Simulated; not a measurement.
# O on Ni(100): change of the work function, part 3 of 5

How does O on the hollow site change the work function of Ni(100) as the layer fills?

Plane-wave DFT, PBE, built-in PAW (the session's first sound run).

So far, work function, upper face (eV): step 2 (the clean slab) 4.88; step 3 (17 atoms, coverage 0.25 ML, cell 2x2) 5.20.

## (4) Adsorbate added, k-mesh 6×6×1, coverage 0.5 ML

System of this step: Ni8O (O/Ni(100)). The cell holds 18 atoms: 16 Ni and 2 O. Cell: a = 4.978 Å, b = 4.978 Å, c = 23.951 Å, α = 90.0°, β = 90.0°, γ = 90.0°. Vacuum lies along c.

Another coverage, to see how the dipoles act on each other as their distance changes.

input.yaml

```yaml
crystal:
  lattice:
    - [4.9780317396, 0.0, 0.0]
    - [0.0, 4.9780317396, 0.0]
    - [0.0, 0.0, 23.9514428134]
  atoms:
    - { symbol: Ni, position: [0.25, 0.25, 0.3757602442], spin: 0.76 }
    - { symbol: Ni, position: [0.0, 0.0, 0.4492422475], spin: 0.69 }
    - { symbol: Ni, position: [0.25, 0.25, 0.5236489954], spin: 0.7 }
    - { symbol: Ni, position: [0.0, 0.0, 0.5943534057], spin: 0.76 }
    - { symbol: Ni, position: [0.25, 0.75, 0.3757602442], spin: 0.76 }
    - { symbol: Ni, position: [0.0, 0.5, 0.4492422475], spin: 0.69 }
    - { symbol: Ni, position: [0.25, 0.75, 0.5236489954], spin: 0.7 }
    - { symbol: Ni, position: [0.0, 0.5, 0.5943534057], spin: 0.76 }
    - { symbol: Ni, position: [0.75, 0.25, 0.3757602442], spin: 0.76 }
    - { symbol: Ni, position: [0.5, 0.0, 0.4492422475], spin: 0.69 }
    - { symbol: Ni, position: [0.75, 0.25, 0.5236489954], spin: 0.7 }
    - { symbol: Ni, position: [0.5, 0.0, 0.5943534057], spin: 0.76 }
    - { symbol: Ni, position: [0.75, 0.75, 0.3757602442], spin: 0.76 }
    - { symbol: Ni, position: [0.5, 0.5, 0.4492422475], spin: 0.69 }
    - { symbol: Ni, position: [0.75, 0.75, 0.5236489954], spin: 0.7 }
    - { symbol: Ni, position: [0.5, 0.5, 0.5943534057], spin: 0.76 }
    - { symbol: O, position: [0.25, 0.25, 0.6242397558] }
    - { symbol: O, position: [0.75, 0.75, 0.6242397558] }
magnetization:
  spin_polarized: true
kpoints:
  mp_grid: { grid: [6, 6, 1] }
hamiltonian:
  xc: pbe
scf:
  occupations: { method: fermi_dirac, width: 0.1 }
  convergence: { dr2_threshold: 1.0e-08 }
efield:
  axis: 3
  dipole_correction: true
  ramp_position: 0.97
  ramp_width: 0.06
relax:
  f_tol: 0.02
  max_steps: 60
  constraints: [{ sites: [0, 1, 4, 5, 8, 9, 12, 13] }]
output:
  bader: true
  dos: { projected: true, e_range: [-8, 4] }
  write_potential: true
  write_density: true
  volumetric_format: npy
```

On the command line:

```console
$ dft run input.yaml --threads 4 --pin off --max-ram 12288MiB --backend cpu --events-out ev --progress --plain --runs-dir out
```

Numbers of over 12 decimals in the logs are rounded to 6 here.

What it wrote:

```text
[...]
Crystal: 18 atoms, lattice volume = 593.536 Å³
Basis set: ecut = 420 eV, 11629 PW (Γ), exchange–correlation on 72×72×324 points (8 copies of the dense FFT grid, shifted against one another)
Bands: 187, of which v1, the nominal top of the filled ones, is band 150 counted from 1 (149 counted from 0)
Symmetry: 16 space group operations
k-points: 10 of 36
[...]
Starting moments: Σ|m| = 11.64 μB on 16 of 18 sites
[...]
SCF iter   1: F=—  HF=-94548.087488 eV  |F-HF|=—  |Δ(HF+E_count)|=         —  Δρ=3.25e-2 (↑2.12e-2 ↓3.25e-2)  dr2=1.82e1  dr2_m=1.26e0  M=12.736 μB ∫|m|=13.228 μB  β_m=1.00  ethr=3.10e-3  p=-0.000 e·Å  D=-1.60e-6 V/Å  ΔV_dip=0.00 eV  dr2_dipole=8.24e-2  V_vac-E_F(+/−)=7.11/7.11 eV  ⟨swp⟩=9.3  Hψ=18678  notcnv=0  defer=203
[...]
SCF iter  19: F=-94563.080331 eV  HF=-94563.080331 eV  |F-HF|=7.42e-10  |Δ(HF+E_count)|=  3.64e-10  Δρ=1.30e-7 (↑6.96e-8 ↓1.30e-7)  dr2=4.81e-10  dr2_m=1.15e-11  M=11.203 μB ∫|m|=12.460 μB  ethr=1.50e-12  p=-0.026 e·Å  D=-7.81e-3 V/Å  ΔV_dip=0.19 eV  dr2_dipole=9.46e-11  V_vac-E_F(+/−)=5.08/4.90 eV  ⟨swp⟩=15.7  Hψ=29883  notcnv=0
SCF 1 converged in 19 iterations: F = -94563.080331 eV  dr2 = 4.81e-10
[...]
relax step   1: F+E_penalty+E_count = -94563.08033131 eV  Δ(F+E_penalty+E_count) = +0.000e0 eV  max|allowed force component| = 1.200e0 eV/Å  Δτ_max = 0.0000 Å  (19 SCF iters, accepted)
[...]
SCF iter  14: F=-94563.276013 eV  HF=-94563.276013 eV  |F-HF|=6.26e-10  |Δ(HF+E_count)|=   1.59e-8  Δρ=4.33e-7 (↑1.64e-7 ↓4.33e-7)  dr2=1.76e-9  dr2_m=3.36e-10  M=11.347 μB ∫|m|=12.636 μB  ethr=1.00e-12  p=-0.036 e·Å  D=-1.11e-2 V/Å  ΔV_dip=0.26 eV  dr2_dipole=2.76e-10  V_vac-E_F(+/−)=5.16/4.89 eV  ⟨swp⟩=11.1  Hψ=25389  notcnv=0
SCF 2 converged in 14 iterations: F = -94563.276013 eV  dr2 = 1.76e-9
[...]
relax step   2: F+E_penalty+E_count = -94563.27601312 eV  Δ(F+E_penalty+E_count) = -1.957e-1 eV  max|allowed force component| = 8.381e-1 eV/Å  Δτ_max = 0.0640 Å  (14 SCF iters, accepted)
SCF iter   1: F=—  HF=-94563.514551 eV  |F-HF|=—  |Δ(HF+E_count)|=         —  Δρ=6.44e-3 (↑6.44e-3 ↓6.25e-3)  dr2=1.28e0  dr2_m=5.60e-2  M=11.653 μB ∫|m|=13.001 μB  β_m=1.00  ethr=2.95e-3  p=-0.036 e·Å  D=-1.11e-2 V/Å  ΔV_dip=0.26 eV  dr2_dipole=3.45e-1  V_vac-E_F(+/−)=5.21/4.95 eV  ⟨swp⟩=5.0  Hψ=10095  notcnv=0  defer=241
[...]
SCF iter  15: F=-94563.429761 eV  HF=-94563.429761 eV  |F-HF|=1.41e-9  |Δ(HF+E_count)|=  3.35e-10  Δρ=2.59e-7 (↑9.16e-8 ↓2.59e-7)  dr2=1.36e-9  dr2_m=7.45e-11  M=11.671 μB ∫|m|=13.051 μB  ethr=2.05e-12  p=-0.095 e·Å  D=-2.90e-2 V/Å  ΔV_dip=0.69 eV  dr2_dipole=2.63e-10  V_vac-E_F(+/−)=5.58/4.88 eV  ⟨swp⟩=11.9  Hψ=23797  notcnv=0
SCF 3 converged in 15 iterations: F = -94563.429761 eV  dr2 = 1.36e-9
relax step   3: F+E_penalty+E_count = -94563.42976126 eV  Δ(F+E_penalty+E_count) = -1.537e-1 eV  max|allowed force component| = 3.440e-1 eV/Å  Δτ_max = 0.2000 Å  (15 SCF iters, accepted)
[...]
relax step   4: F+E_penalty+E_count = -94563.44952237 eV  Δ(F+E_penalty+E_count) = -1.976e-2 eV  max|allowed force component| = 2.808e-2 eV/Å  Δτ_max = 0.0600 Å  (14 SCF iters, accepted)
SCF iter   1: F=—  HF=-94563.449299 eV  |F-HF|=—  |Δ(HF+E_count)|=         —  Δρ=1.64e-4 (↑1.38e-4 ↓1.64e-4)  dr2=3.92e-4  dr2_m=3.81e-5  M=11.566 μB ∫|m|=12.917 μB  β_m=1.00  ethr=3.81e-6  p=-0.067 e·Å  D=-2.03e-2 V/Å  ΔV_dip=0.49 eV  dr2_dipole=6.09e-5  V_vac-E_F(+/−)=5.37/4.89 eV  ⟨swp⟩=2.0  Hψ=6495  notcnv=0  defer=230
[...]
SCF iter  11: F=-94563.449680 eV  HF=-94563.449680 eV  |F-HF|=4.48e-9  |Δ(HF+E_count)|=   7.28e-9  Δρ=3.52e-7 (↑1.41e-7 ↓3.52e-7)  dr2=3.87e-9  dr2_m=8.54e-11  M=11.570 μB ∫|m|=12.921 μB  ethr=1.07e-12  p=-0.067 e·Å  D=-2.05e-2 V/Å  ΔV_dip=0.49 eV  dr2_dipole=8.55e-10  V_vac-E_F(+/−)=5.38/4.88 eV  ⟨swp⟩=9.2  Hψ=25226  notcnv=0
SCF 5 converged in 11 iterations: F = -94563.449680 eV  dr2 = 3.87e-9
relax step   5: F+E_penalty+E_count = -94563.44967960 eV  Δ(F+E_penalty+E_count) = -1.572e-4 eV  max|allowed force component| = 3.559e-4 eV/Å  Δτ_max = 0.0039 Å  (11 SCF iters, accepted)
[...]
SCF converged after 11 iterations
Magnetization: 11.5698 μB (155.7849 up, 144.2151 down)
Absolute magnetization: 12.9318 μB (∫|ρ↑−ρ↓|, with the PAW one-centre terms)
[...]
Per-site moments (μB) at R_I (Å): [(0.773956, 1.026719), (0.711330, 1.019747), (0.689844, 1.019747), (0.708693, 0.796069), (0.762541, 1.026719), (0.711330, 1.019747), (0.774958, 1.026802), (0.708693, 0.796069), (0.762541, 1.026719), (0.711330, 1.019747), (0.774958, 1.026802), (0.708693, 0.796069), (0.773956, 1.026719), (0.711330, 1.019747), (0.689844, 1.019747), (0.708693, 0.796069), (0.186650, 0.796069), (0.186650, 0.796069)]
Free energy (F): -94563.449680 eV
[...]
Internal energy: -94562.519736 eV  (E = F + TS)
E sigma→0 (E₀):  -94562.984708 eV
Entropy (-TS):   -0.929943 eV (-51.664 meV/atom)
Fermi energy:    2.089315 eV
Dipole field:    D = -0.020473 V/Å  (p = -0.067153 e·Å, saw-weighted, corrected)
Work function:   Φ+ = 5.3749 eV   Φ− = 4.8845 eV
[...]
--- Forces (eV/Å), atoms counted from 1 ---
  atom   1  Ni     0.00000000     0.00000000     0.31115667
  atom   2  Ni     0.00000000     0.00000000    -0.31902969
  atom   3  Ni     0.00000000    -0.00000000     0.00035594
  atom   4  Ni    -0.00000000     0.00000000     0.00013745
  atom   5  Ni    -0.00000000     0.00000000     0.32599596
  atom   6  Ni     0.00000000    -0.00000000    -0.31902969
  atom   7  Ni     0.00000000     0.00000000     0.00000385
  atom   8  Ni    -0.00000000    -0.00000000     0.00013745
  atom   9  Ni    -0.00000000    -0.00000000     0.32599596
  atom  10  Ni     0.00000000    -0.00000000    -0.31902969
  atom  11  Ni    -0.00000000     0.00000000     0.00000385
  atom  12  Ni    -0.00000000     0.00000000     0.00013745
  atom  13  Ni     0.00000000     0.00000000     0.31115667
  atom  14  Ni     0.00000000     0.00000000    -0.31902969
  atom  15  Ni    -0.00000000     0.00000000     0.00035594
  atom  16  Ni    -0.00000000     0.00000000     0.00013745
  atom  17  O      0.00000000     0.00000000     0.00026380
  atom  18  O      0.00000000     0.00000000     0.00026380
  max |Σ_I F_I| component: 1.65e-5 eV/Å
--- Band table (eV; the first three rows and the last of 20) ---
  k-point 0 ↑: bands = [... 146 lower, 1.4947, 1.5412, 1.5412, 1.6240, 1.6371, 1.6455, 1.6455, 1.8964, ... 33 higher]
  k-point 1 ↑: bands = [... 146 lower, 1.4496, 1.4657, 1.4946, 1.5028, 1.6053, 1.6721, 1.7400, 1.7831, ... 33 higher]
  k-point 2 ↑: bands = [... 146 lower, 1.4028, 1.4372, 1.4831, 1.5022, 1.5133, 1.5400, 1.6206, 1.6223, ... 33 higher]
  k-point 9 ↓: bands = [... 146 lower, 2.0656, 2.0656, 2.2127, 2.2127, 2.3145, 2.3145, 2.3207, 2.3207, ... 33 higher]
--- Relaxed structure (5 steps of the walk, 5 accepted, 0 SCFs on fresh bases) ---
  F+E_penalty+E_count = -94563.44967960 eV   max|allowed force component| = 3.559e-4 eV/Å
  atoms:
    - { symbol: Ni, position: [0.25, 0.25, 0.3757602442] }
    - { symbol: Ni, position: [0.0, 0.0, 0.4492422475] }
    - { symbol: Ni, position: [0.25, 0.25, 0.521723] }
    - { symbol: Ni, position: [0, 0, 0.599861] }
    - { symbol: Ni, position: [0.25, 0.750000, 0.3757602442] }
    - { symbol: Ni, position: [0.0, 0.5, 0.4492422475] }
    - { symbol: Ni, position: [0.25, 0.750000, 0.523048] }
    - { symbol: Ni, position: [0, 0.5, 0.599861] }
    - { symbol: Ni, position: [0.750000, 0.25, 0.3757602442] }
    - { symbol: Ni, position: [0.5, 0.0, 0.4492422475] }
    - { symbol: Ni, position: [0.750000, 0.25, 0.523048] }
    - { symbol: Ni, position: [0.5, 0, 0.599861] }
    - { symbol: Ni, position: [0.750000, 0.750000, 0.3757602442] }
    - { symbol: Ni, position: [0.5, 0.5, 0.4492422475] }
    - { symbol: Ni, position: [0.750000, 0.750000, 0.521723] }
    - { symbol: Ni, position: [0.5, 0.5, 0.599861] }
    - { symbol: O, position: [0.25, 0.25, 0.632915] }
    - { symbol: O, position: [0.750000, 0.750000, 0.632915] }
--- Bader charges: 18 sites ---
  site symbol  charge [e]  shift [e]    m [muB]
     0     Ni     -0.0165     0.0001     0.7385
     1     Ni      0.0223     0.0001     0.6714
     2     Ni      0.0296     0.0000     0.6527
     3     Ni      0.4369     0.0037     0.6978
     4     Ni     -0.0176     0.0001     0.7260
     5     Ni      0.0224     0.0001     0.6714
     6     Ni      0.0242     0.0003     0.7354
     7     Ni      0.4369     0.0037     0.6978
     8     Ni     -0.0176     0.0001     0.7260
     9     Ni      0.0224     0.0001     0.6714
    10     Ni      0.0242     0.0003     0.7354
    11     Ni      0.4369     0.0037     0.6978
    12     Ni     -0.0165     0.0001     0.7385
    13     Ni      0.0224     0.0001     0.6715
    14     Ni      0.0296     0.0000     0.6527
    15     Ni      0.4369     0.0037     0.6978
    16      O     -0.9381     0.0071     0.1939
    17      O     -0.9381     0.0071     0.1939
  estimated error of the sums over rays = 4.6e-4 e
```

It took 11 min on 4 threads of Arm Neoverse V1, shared host; peak memory 3.6 GiB.

Step by step:

```csv
step,energy less that of the first step (eV),largest force component (eV/Å)
1,0.0000,1.1996
2,-0.1957,0.8381
3,-0.3494,0.3440
4,-0.3692,0.0281
5,-0.3693,0.0004
```

The run keeps the 16 symmetry operations that it works with, so distortions that break them were not tested.

The atoms that moved most (Å):

```csv
atom,dx,dy,dz,length
O18,0.000,0.000,0.208,0.208
O17,0.000,0.000,0.208,0.208
Ni4,0.000,0.000,0.132,0.132
Ni8,0.000,0.000,0.132,0.132
Ni16,0.000,0.000,0.132,0.132
Ni12,0.000,0.000,0.132,0.132
Ni3,0.000,0.000,-0.046,0.046
Ni15,0.000,0.000,-0.046,0.046
```

The relaxed structure:

```xyz
18
Lattice="4.9780 0.0000 0.0000 0.0000 4.9780 0.0000 0.0000 0.0000 23.9514" Properties=species:S:1:pos:R:3
Ni    1.2445    1.2445    9.0000
Ni    0.0000    0.0000   10.7600
Ni    1.2445    1.2445   12.4960
Ni    0.0000    0.0000   14.3675
Ni    1.2445    3.7335    9.0000
Ni    0.0000    2.4890   10.7600
Ni    1.2445    3.7335   12.5277
Ni    0.0000    2.4890   14.3675
Ni    3.7335    1.2445    9.0000
Ni    2.4890    0.0000   10.7600
Ni    3.7335    1.2445   12.5277
Ni    2.4890    0.0000   14.3675
Ni    3.7335    3.7335    9.0000
Ni    2.4890    2.4890   10.7600
Ni    3.7335    3.7335   12.4960
Ni    2.4890    2.4890   14.3675
O     1.2445    1.2445   15.1592
O     3.7335    3.7335   15.1592
```

This step gave:

```yaml
energy_at_zero_smearing: -94562.9847 eV
total_moment: 11.57 μB
work_function_upper_face: 5.375 eV
work_function_lower_face: 4.885 eV
dipole_along_the_normal: -0.06715 e·Å
step_between_the_vacuum_levels: 0.4904 eV
```

The density of states has structure finer than the step of the table below, so its rows give means over 0.25 eV, whole bins alone (the curve runs from -8 to 1.98 eV). Peaks (eV: height): total -2.350: 58.4, -1.770: 56.4, -1.590: 57.1, -1.470: 57.6, -1.230: 64.1, -0.960: 62.1, -0.660: 59.8; up -2.320: 40.0, -2.230: 35.2, -2.170: 39.3, -1.950: 41.3, -1.140: 36.6, -0.810: 34.4, -0.660: 42.7; down -1.770: 34.1, -1.590: 35.2, -1.470: 31.0, -1.230: 34.8, -0.960: 35.6, -0.030: 31.7, 0.210: 48.8.

Table of density of states by energy, zero at the Fermi level; means over each step; values in states/eV a cell:

```csv
energy (eV),total,up,down
-7.75,1.27,0.656,0.617
-7.50,1.40,0.761,0.643
-7.25,1.77,1.03,0.732
-7.00,5.23,4.08,1.15
-6.75,5.57,2.51,3.06
-6.50,8.37,4.76,3.61
-6.25,6.15,1.88,4.26
-6.00,5.30,4.47,0.829
-5.75,7.04,3.31,3.73
-5.50,9.13,4.47,4.66
-5.25,8.56,3.76,4.80
-5.00,6.73,3.96,2.77
-4.75,6.99,2.70,4.28
-4.50,6.92,5.00,1.93
-4.25,10.9,6.94,3.96
-4.00,15.8,10.8,5.05
-3.75,22.9,15.9,6.96
-3.50,21.5,14.1,7.35
-3.25,25.4,11.2,14.2
-3.00,32.3,19.4,13.0
-2.75,25.8,14.1,11.8
-2.50,33.1,19.8,13.3
-2.25,46.2,29.4,16.7
-2.00,35.2,21.8,13.4
-1.75,41.7,22.6,19.0
-1.50,46.8,22.5,24.2
-1.25,48.0,26.7,21.3
-1.00,50.4,26.2,24.2
-0.75,51.2,32.6,18.5
-0.50,37.4,12.9,24.5
-0.25,34.4,9.74,24.6
0.00,25.4,2.70,22.7
0.25,27.8,3.19,24.6
0.50,11.0,2.38,8.61
0.75,9.03,2.45,6.58
1.00,6.04,2.70,3.34
1.25,5.88,3.37,2.51
1.50,5.89,1.84,4.05
1.75,5.25,2.48,2.76
```

Projected DOS per atom over height of the atomic layer and energy from the Fermi level. Layers: Ni4 Ni4 Ni4 Ni4 O2 from below.

Ten even steps from '0' (0.03 states/eV) to '9' (3.94 states/eV), each cell a mean:
```
00000
00000
00010
22221
44441
75651
97770
86670
64560
66650
34440
25430
24420
13210
01100
00002
00016
00003
00014
00013
00000
00000
```
Columns: height of the atomic layer (Å) from 9 to 15.2 (not evenly spaced); rows upwards: energy from the Fermi level (eV) from -7.96 to 1.95.

Projected DOS per atom, spin up over height of the atomic layer and energy from the Fermi level. Layers: Ni4 Ni4 Ni4 Ni4 O2 from below.

Ten even steps from '_' (0.01 states/eV) to '@' (2.27 states/eV), each cell a mean:
```
__________
__________
__________
__________
______::..
++====--..
@@####++__
##==++**__
##====##__
******++__
--======__
----==--__
::++++::__
..--::..__
__....____
________..
________==
________==
________--
______..--
__________
__________
```
Columns: height of the atomic layer (Å) from 9 to 15.2 (not evenly spaced); rows upwards: energy from the Fermi level (eV) from -7.96 to 1.95.

Projected DOS per atom, spin down over height of the atomic layer and energy from the Fermi level. Layers: Ni4 Ni4 Ni4 Ni4 O2 from below.

Values in states/eV, 22 rows by 5 columns, each cell a mean:
```
0.14 0.17 0.13 0.12 0.09
0.13 0.15 0.11 0.15 0.12
0.20 0.19 0.18 0.46 0.31
0.96 0.85 0.83 0.80 0.35
1.72 1.46 1.58 1.10 0.20
1.94 1.04 1.37 1.22 0.13
1.67 1.11 1.02 1.62 0.08
1.59 1.35 1.35 1.45 0.13
0.83 0.92 1.02 1.04 0.06
0.91 0.93 0.95 0.95 0.06
0.48 0.80 0.76 0.66 0.09
0.49 1.13 0.95 0.40 0.07
0.29 0.62 0.46 0.25 0.11
0.22 0.41 0.28 0.15 0.09
0.12 0.20 0.18 0.10 0.24
0.07 0.10 0.17 0.14 0.78
0.08 0.11 0.14 0.25 1.38
0.02 0.06 0.05 0.10 0.44
0.08 0.13 0.07 0.29 0.96
0.01 0.05 0.09 0.16 0.45
0.01 0.05 0.06 0.02 0.05
0.02 0.06 0.06 0.01 0.02
```
Columns: height of the atomic layer (Å) from 9 to 15.2 (not evenly spaced); rows upwards: energy from the Fermi level (eV) from -7.96 to 1.95.

Site moment by atom:

```csv
atom,site moment (μB)
Ni1,0.774
Ni2,0.711
Ni3,0.690
Ni4,0.709
Ni5,0.763
Ni6,0.711
Ni7,0.775
Ni8,0.709
Ni9,0.763
Ni10,0.711
Ni11,0.775
Ni12,0.709
Ni13,0.774
Ni14,0.711
Ni15,0.690
Ni16,0.709
O17,0.187
O18,0.187
```

The relaxation took 5 steps and lowered the energy by 0.37 eV; the largest force on the free atoms ends at 3.6e-4 eV/Å.

The covered face has 5.37 eV, +0.49 eV against the clean one; the bare back face has moved by +0.00 eV, a measure of how thin the slab is.

## (5) The covered slab, k-mesh 12×12×1, coverage 1 ML

System of this step: Ni4O (O/Ni(100)). The cell holds 5 atoms: 4 Ni and 1 O. Cell: a = 2.489 Å, b = 2.489 Å, c = 23.951 Å, α = 90.0°, β = 90.0°, γ = 90.0°. Vacuum lies along c.

Another coverage, to see how the dipoles act on each other as their distance changes.

input.yaml, the sections that differ from step 4:

```yaml
crystal:
  lattice:
    - [2.4890158698, 0.0, 0.0]
    - [0.0, 2.4890158698, 0.0]
    - [0.0, 0.0, 23.9514428134]
  atoms:
    - { symbol: Ni, position: [0.5, 0.5, 0.3757602442], spin: 0.76 }
    - { symbol: Ni, position: [0.0, 0.0, 0.4492422475], spin: 0.69 }
    - { symbol: Ni, position: [0.5, 0.5, 0.5236489954], spin: 0.7 }
    - { symbol: Ni, position: [0.0, 0.0, 0.5943534057], spin: 0.76 }
    - { symbol: O, position: [0.5, 0.5, 0.6242397558] }
kpoints:
  mp_grid: { grid: [12, 12, 1] }
relax:
  f_tol: 0.02
  max_steps: 60
  constraints: [{ sites: [0, 1] }]
output:
  bader: true
  write_potential: true
  write_density: true
  volumetric_format: npy
# magnetization, hamiltonian, scf, efield: as in step 4
```

What it wrote:

```text
[...]
Crystal: 5 atoms, lattice volume = 148.384 Å³
Basis set: ecut = 420 eV, 2857 PW (Γ), exchange–correlation on 36×36×324 points (8 copies of the dense FFT grid, shifted against one another)
Bands: 49, of which v1, the nominal top of the filled ones, is band 39 counted from 1 (38 counted from 0)
[...]
--- Bader charges: 5 sites ---
  site symbol  charge [e]  shift [e]    m [muB]
     0     Ni     -0.0165     0.0001     0.7424
     1     Ni      0.0274     0.0001     0.6697
     2     Ni      0.0213     0.0000     0.6569
     3     Ni      0.8225     0.0094     0.1123
     4      O     -0.8547     0.0094     0.0268
  estimated error of the sums over rays = 4.6e-4 e
[key lines of the parts left out:]
SCF converged after 14 iterations
Magnetization: 2.2081 μB (40.1041 up, 37.8959 down)
Free energy (F): -23923.310363 eV
Fermi energy:    2.284103 eV
Dipole field:    D = -0.036533 V/Å  (p = -0.029957 e·Å, saw-weighted, corrected)
Work function:   Φ+ = 5.7610 eV   Φ− = 4.8859 eV
```

The job ended after 100 s (4 threads; peak memory 0.65 GiB).

Step by step:

```csv
step,energy less that of the first step (eV),largest force component (eV/Å)
1,0.0000,1.5643
2,-0.0933,1.1081
3,-0.2124,0.1172
4,-0.2103,0.1725
5,-0.2151,0.0088
```

Relaxation step 4 was tried and not accepted.

Forces are held to the 8 operations that the run works with; a distortion that breaks them can't arise in this run.

The atoms that moved most (Å):

```csv
atom,dx,dy,dz,length
Ni4,0.000,0.000,0.303,0.303
O5,0.000,0.000,0.252,0.252
Ni3,0.000,0.000,-0.047,0.047
```

Final coordinates:

```cif
data_structure
_symmetry_space_group_name_H-M 'P 1'
_symmetry_Int_Tables_number 1
_cell_length_a 2.4890
_cell_length_b 2.4890
_cell_length_c 23.9514
_cell_angle_alpha 90.000
_cell_angle_beta 90.000
_cell_angle_gamma 90.000
_cell_volume 148.38
loop_
_atom_site_label
_atom_site_type_symbol
_atom_site_fract_x
_atom_site_fract_y
_atom_site_fract_z
_atom_site_occupancy
Ni1 Ni 0.50000 0.50000 0.37576 1
Ni2 Ni 0.00000 0.00000 0.44924 1
Ni3 Ni 0.50000 0.50000 0.52169 1
Ni4 Ni 0.00000 0.00000 0.60701 1
O5 O 0.50000 0.50000 0.63478 1
```

Running mean over 1.76 Å of the planar mean; the ramp of the sawtooth is left out. Table of electron's electrostatic potential energy less the Fermi level by z:

```csv
z (Å),electron's electrostatic potential energy less the Fermi level (eV)
3,4.89
4,4.89
5,4.88
6,4.85
7,4.38
8,-1.71
9,-9.87
10,-10.3
11,-10.5
12,-10.5
13,-8.71
14,-10.2
15,-13.7
16,-0.0373
17,5.58
18,5.76
19,5.76
20,5.76
```

The relaxation took 5 steps and lowered the energy by 0.22 eV; the largest force on the free atoms ends at 0.0088 eV/Å.

The covered face has 5.76 eV, +0.88 eV against the clean one; the bare back face has moved by +0.00 eV, a measure of how thin the slab is.

## (6) Work function against coverage

This step: plane-wave DFT, PBE, built-in PAW; work function against coverage.

The runs are now put side by side.

This step gave:

```yaml
work_function_of_the_clean_face: 4.883 eV
largest_change_of_the_work_function: 0.8782 eV
```

The work function of the covered face by coverage:

```csv
coverage (adsorbates/nm²),work function of the covered face (eV)
0.00,4.88
4.04,5.20
8.07,5.37
16.14,5.76
```

The dipole per adsorbate comes from the change of the cell's dipole. Coverage, by row:

```csv
coverage (1/nm²),coverage (ML),work function (eV),change (eV),"dipole per adsorbate, positive end outwards (debye)",mean height of the added atoms over the highest substrate atom (Å)
4.035,0.25,5.199,0.3157,-0.202,0.845
8.071,0.5,5.375,0.4921,-0.161,0.7917
16.14,1,5.761,0.8782,-0.144,0.6651
```

(Part 3 of 5 ends here.)

[Logs are printed without paths, hosts, clocks, repeated set-up lines and the standing remarks that a program may print on its own settings, such as how far it seeks lower states.]

[Hosts, paths, dates, database ids (printed as entryN), source tags and the programs' standing remarks are cut or masked in the printed files.]

[Maps of the electrostatic potential energy from the program leave out the sawtooth potential of an applied field or a dipole correction, so their vacuum need not be flat; planar profiles and work functions include it.]
